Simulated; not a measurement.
Entries from a set of simulations; values are calculated unless marked as measured.

```
! title: 3-layer bismuthene (AB) in a perpendicular field
! method: plane-wave DFT, PBE-D4, built-in PAW (and 2 further levels or steps)
! program: unnamed code
! settings of one run: cutoff 420 eV, 12×12×1 k-mesh, smearing width 0.05 eV, 3 layers, stack 3-layer bismuthene (AB)
! cost: 10 runs, 14 min in all on 4 threads of Arm Neoverse V2, shared host (the runs of this entry)
! notes: The program’s warnings: xc potential rough in thin density. There is no gap over 0.03 eV, with or without the field. Spin-orbit coupling is left out, which matters for the bands of elements this heavy.
! gap without field: none
! work function, upper face: 3.74 eV
! step between the vacuum levels: -0.0476 eV
! equivalent conductor thickness, atoms held: 13.9 Å
! equivalent conductor thickness, atoms relaxed: 13.9 Å
CELL_PARAMETERS angstrom
4.36218 0.00000 0.00000
-2.18109 3.77775 0.00000
0.00000 0.00000 29.14111
ATOMIC_POSITIONS crystal
Bi 0.66667 0.33333 0.30884
Bi 0.33333 0.66667 0.36738
Bi 0.00000 0.00000 0.45223
Bi 0.66667 0.33333 0.51068
Bi 0.66667 0.33333 0.63252
Bi 0.33333 0.66667 0.69116
```

[Logs are printed without paths, hosts, clocks, repeated set-up lines and the standing remarks that a program may print on its own settings, such as how far it seeks lower states.]

[Hosts, paths, dates, database ids (printed as entryN), source tags and the programs' standing remarks are cut or masked in the printed files.]

[Maps of the electrostatic potential energy from the program leave out the sawtooth potential of an applied field or a dipole correction, so their vacuum need not be flat; planar profiles and work functions include it.]
